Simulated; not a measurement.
# Quasiparticle gap of WTe2/WTe2 (multilayer of trigonal-prismatic sheets), part 2 of 2

How far does one-shot GW move the PBEsol gap of WTe2/WTe2 (multilayer of trigonal-prismatic sheets)?

PBEsol, then G0W0 on it, plane waves, PAW. Known limits of the many-body steps: finite bands, screening cutoff and k mesh; no spin-orbit coupling in G0W0; screening cutoff under 40 eV in some runs.

So far. Step 2 (Bands along the symmetry lines): Over mesh and path the gap is 0.843 eV, from k = Γ to k = (0.200, 0.200, 0.000). The least direct gap found is 1.290 eV, at k = (0.333, 0.333, 0.000). On the 6×6×1 mesh alone the same run gives 0.930 eV, so that mesh misses an edge of PBEsol: 0.930 − 0.843 = +0.087 eV. The program's warnings for this run: xc potential rough in thin density.

## (4) Spin-orbit coupling

This run has two-component orbitals with spin-orbit coupling.

This step: DFT, PBEsol with spin-orbit coupling, plane waves, PAW.

File input.yaml:

```yaml
crystal:
  lattice:
    - [3.4430240808, 0.0, 0.0]
    - [-1.7215120404, 2.9817463198, 0.0]
    - [0.0, 0.0, 43.9]
  atoms:
    - { symbol: W, position: [0.3333333333, 0.6666666667, 0.4237814012] }
    - { symbol: Te, position: [0.6666666667, 0.3333333333, 0.4653932267] }
    - { symbol: Te, position: [0.6666666667, 0.3333333333, 0.3822374174] }
    - { symbol: W, position: [0.6666666667, 0.3333333333, 0.5762185988] }
    - { symbol: Te, position: [0.3333333333, 0.6666666667, 0.6177625826] }
    - { symbol: Te, position: [0.3333333333, 0.6666666667, 0.5346067733] }
  periodic: [true, true, false]
kpoints:
  mp_grid: { grid: [6, 6, 1] }
  band_path:
    path:
      - [0.0, 0.0, 0.0]
      - [0.5, 0.0, 0.0]
      - [0.3333333333, 0.3333333333, 0.0]
      - [0.2, 0.2, 0.0]
    npoints: 1
hamiltonian:
  xc: pbesol
scf:
  occupations: { method: fermi_dirac, width: 0.02 }
  n_extra_bands: 12
magnetization:
  noncollinear: true
  spin_orbit: true
output:
  eigenvalues: true
```

Command:

```console
$ dft run input.yaml --threads 3 --pin off --max-ram 92160MiB --backend cuda --events-out ev --progress --plain --runs-dir out --devices 1 --max-vram 13GiB
```

Numbers of over 12 decimals in the logs are rounded to 6 here.

The log of the run:

```text
[...]
GPUs: using 1 of 1 available (devices: 1).
[...]
non-collinear run that drives no moment, with spin-orbit: no starting moment large enough to seed its density (crystal.atoms[].spin), no starting occupations that ask for one, no magnetisation constraint and no magnetic field, so the semilocal B_xc is pinned to zero
[...]
GPU FFT provider: cuFFT
GPU libraries: cuBLAS 13.8.2, cuFFT 12.4.0, cuSOLVER 12.3.4
Crystal: 6 atoms, lattice volume = 450.687 Å³
Basis set: ecut = 420 eV, 8739 PW (Γ)
Bands: 104, of which v1, the nominal top of the filled ones, is band 92 counted from 1 (91 counted from 0)
Symmetry: 12 space group operations + 12 with time reversal
[...]
k-points: 7 of 36
Projection manifold: j_resolved (fully-relativistic pseudo-atomic orbitals)
[...]
GPU buffer pool allocated for 172800 grid points (all kernels)
[...]
SCF iter   1: F=—  HF=-48179.417489 eV  |F-HF|=—  |Δ(HF+E_count)|=         —  Δρ=1.76e-2  dr2=6.01e0  dr2_m=0.00e0 (ungated)  ethr=3.10e-3  |M|=0.00e0 ∫|m|=0.00e0 μB  |m|>n=0.0e0 m-floor=0.0e0 τ_xc=0.0e0  β_m=0.30  ⟨swp⟩=11.1  Hψ=2398  notcnv=0
[...]
spin=Noncollinear: Resta preconditioning applied to the charge; magnetization (m_x, m_y, m_z) channels mix plain (no charge-response kernel on spin).
SCF iter   2: F=—  HF=-48178.616292 eV  |F-HF|=—  |Δ(HF+E_count)|=   8.01e-1  Δρ=1.19e-2  dr2=7.81e-1  dr2_m=0.00e0 (ungated)  ethr=3.10e-3  |M|=0.00e0 ∫|m|=0.00e0 μB  |m|>n=0.0e0 m-floor=0.0e0 τ_xc=0.0e0  β_m=0.35  ⟨swp⟩=3.6  Hψ=580  notcnv=0  defer=44
[...]
SCF iter  10: F=-48178.388126 eV  HF=-48178.388126 eV  |F-HF|=1.37e-8  |Δ(HF+E_count)|=   2.20e-7  Δρ=3.32e-6  dr2=6.10e-8  dr2_m=0.00e0 (ungated)  ethr=1.09e-10  |M|=0.00e0 ∫|m|=0.00e0 μB  |m|>n=0.0e0 m-floor=0.0e0 τ_xc=0.0e0  ⟨swp⟩=16.4  Hψ=2528  notcnv=0
SCF 1 converged in 10 iterations: F = -48178.388126 eV  dr2 = 6.10e-8
[...]
concurrent solve slots: 2 of 3 are kept, ahead of what memory takes: no pass of the eigensolver takes more rounds on 2
[...]
SCF converged after 10 iterations
Magnetization: |M| = 0.0000 μB,  M = (+0.0000, +0.0000, +0.0000) μB
Absolute magnetization: 0.0000 μB (∫|m|)
  site 0: m = (+0.0000, +0.0000, +0.0000) μB, |m| = 0.0000 μB  (R = 1.11 Å)
  site 1: m = (+0.0000, +0.0000, +0.0000) μB, |m| = 0.0000 μB  (R = 1.11 Å)
  site 2: m = (+0.0000, +0.0000, +0.0000) μB, |m| = 0.0000 μB  (R = 1.11 Å)
  site 3: m = (+0.0000, +0.0000, +0.0000) μB, |m| = 0.0000 μB  (R = 1.11 Å)
  site 4: m = (+0.0000, +0.0000, +0.0000) μB, |m| = 0.0000 μB  (R = 1.11 Å)
  site 5: m = (+0.0000, +0.0000, +0.0000) μB, |m| = 0.0000 μB  (R = 1.11 Å)
Free energy (F): -48178.388126 eV
[...]
Internal energy: -48178.388126 eV  (E = F + TS)
E sigma→0 (E₀):  -48178.388126 eV
Fermi energy:    -4.024875 eV
[...]
--- Band table (eV; the first three rows and the last of 7) ---
  k-point 0: bands = [... 88 lower, -5.1849, -5.1849, -4.4457, -4.4457, -1.7702 (-1.7702°), -1.7702 (-1.7702°), -1.6319 (-1.6319°), -1.6319 (-1.6319°), ... 8 higher]
  k-point 1: bands = [... 88 lower, -5.4137, -5.4137, -4.9556, -4.9556, -2.5968, -2.5968, -2.4167, -2.4167, ... 8 higher]
  k-point 2: bands = [... 88 lower, -5.3204, -5.3204, -5.1745, -5.1745, -3.1398, -3.1398, -2.8378, -2.8378, ... 8 higher]
  k-point 6: bands = [... 88 lower, -4.9884, -4.9884, -4.4658, -4.4658, -3.4547, -3.4547, -3.3156, -3.3156, ... 8 higher]
  ° read free of the cell's end (the report's vacuum.weakly_bound_levels)
```

Run time: 11 s. Hardware: 1 × NVIDIA H100 80GB HBM3 (shared by 6 runs) with 3 threads of AMD EPYC 7R13 (Zen 3), shared host; peak memory 1.2 GiB.

This step gave:

| Item | Value |
| --- | --- |
| gap | 0.7465 eV |
| valence top at | Γ |
| conduction bottom at | k = (0.200, 0.200, 0.000) |
| least direct gap | 1.011 eV |
| cell height | 43.90 Å |
| thickness between outer atoms | 10.34 Å |
| ionisation potential (top face) | 4.446 eV |
| electron affinity (top face) | 3.699 eV |

Over mesh and listed points the gap is 0.747 eV, from k = Γ to k = (0.200, 0.200, 0.000). The least direct gap found is 1.011 eV, at k = (0.333, 0.333, 0.000). On the 6×6×1 mesh alone the same run gives 0.867 eV, so that mesh misses an edge of PBEsol+SOC: 0.867 − 0.747 = +0.120 eV. PBEsol+SOC against PBEsol: 0.747 − 0.843 = −0.096 eV, with the same mesh, set of files (read in its fully relativistic form for the spin-orbit run) and cutoff, and both edges at the same k points. The spin-orbit run sees mesh and listed points alone, so its gap is an upper bound: the coupling can move an edge off these points, and the change over the zone, its sign included where it is small, is not known.

## (5) The runs together

Each gap is the least one over the points named; times are wall times on shared hosts, not benchmarks. A G0W0 time includes the run's own self-consistent start. Runs with listed points see these and the mesh alone, so an edge that moves elsewhere is missed. Rows marked * are further runs, not shown as steps, whose inputs differ from the G0W0 step on the same start in the columns given; solver thresholds can differ too.

```csv
level,mesh,"files, cutoff","bands summed, screening",points,gap (eV),valence top,conduction bottom,least direct gap (eV),time
PBEsol,6×6×1,"soft_2 PAW, 420 eV",-,mesh and path,0.843,Γ,"(0.200, 0.200, 0.000)",1.290,8.1 s
PBEsol+SOC,6×6×1,"soft_2 PAW, 420 eV",-,mesh and listed points,0.747,Γ,"(0.200, 0.200, 0.000)",1.011,11 s
G0W0@PBEsol*,9×9×1,"soft_2 PAW, 420 eV","285, 38 eV",10 of 12 irreducible mesh points,1.269,Γ,"(0.222, 0.222, 0.000)",1.775,45 s
G0W0@PBEsol,9×9×1,"soft_2 PAW, 420 eV","645, 70 eV",10 of 12 irreducible mesh points,1.338,Γ,"(0.222, 0.222, 0.000)",1.763,98 s
```

## (6) What came out

```
PBEsol gap over mesh and path                         : 0.843 eV, from k = Γ to k = (0.200, 0.200, 0.000)
G0W0@PBEsol gap over 10 of 12 irreducible mesh points : 1.338 eV, from k = Γ to k = (0.222, 0.222, 0.000)
PBEsol+SOC gap over mesh and listed points            : 0.747 eV
GW settings                                           : 9×9×1 mesh, 599 empty bands, screening to 70 eV
known limits                                          : finite bands, screening cutoff and k mesh; no spin-orbit coupling in G0W0; screening cutoff under 40 eV in some runs
```

Over 10 of 12 irreducible mesh points the G0W0 gap is 1.338 eV, from k = Γ to k = (0.222, 0.222, 0.000). The PBEsol gap of this run on the mesh is 0.958 eV. The two states that bound the G0W0 gap lie that far apart at the start, so the correction of the gap is 1.338 − 0.958 = +0.380 eV. The valence state moves by −4.493 − (−4.546) = +0.053 eV and the conduction state by −3.155 − (−3.588) = +0.433 eV, on the run's own scale; with 285 bands the edge states move by +0.421 and +0.732 eV, so the split between the edges depends on the bands and cutoff. Over mesh and path, PBEsol puts the conduction bottom at k = (0.200, 0.200, 0.000), where no G0W0 correction was computed. The G0W0 gap over the whole zone is therefore not known from this run; at its settings it can only be equal to or under the 1.338 eV found, and no correction is carried over from another point. For the start itself the gap is 0.843 eV over mesh and path and 0.958 eV on the mesh of the G0W0 run, in runs that differ in mesh (6×6×1 and 9×9×1). From 285 bands and 38 eV to 645 bands and 70 eV the gap moves by 1.338 − 1.269 = +0.069 eV; bands and screening cutoff rise together, so their parts are not told apart. Two runs can't test a law of convergence, so the limit is not known. PBEsol+SOC against PBEsol: 0.747 − 0.843 = −0.096 eV, with the same mesh, set of files (read in its fully relativistic form for the spin-orbit run) and cutoff, and both edges at the same k points. The spin-orbit run sees mesh and listed points alone, so its gap is an upper bound: the coupling can move an edge off these points, and the change over the zone, its sign included where it is small, is not known. What spin-orbit coupling does to the G0W0 levels was not computed, so no sum with the G0W0 gap is formed. The G0W0 runs are scalar-relativistic. No pair of G0W0 runs that differ in the mesh alone is shown (9×9×1 is a supercell whose nearest images lie 31 Å apart), so the error from the mesh is not known here. G0W0 is shown with one set of atomic data (soft_2 PAW), so the error from the files is not known here. A screening cutoff under 40 eV is crude: G0W0@PBEsol with 285 bands at 38 eV.

[Paths, hosts, dates, memory and timing lines, banners, echoed tables and standing remarks are left out of the program output.]

[Logs are printed without paths, hosts, clocks, repeated set-up lines and the standing remarks that a program may print on its own settings, such as how far it seeks lower states.]

[Runs of the session that timed out or met a known fault of the program may be left out.]

[Cells called generated may have been cut or substituted from an entry of the Crystallography Open Database or the Materials Project.]

[Hosts, paths, dates, database ids (printed as entryN), source tags and the programs' standing remarks are cut or masked in the printed files.]
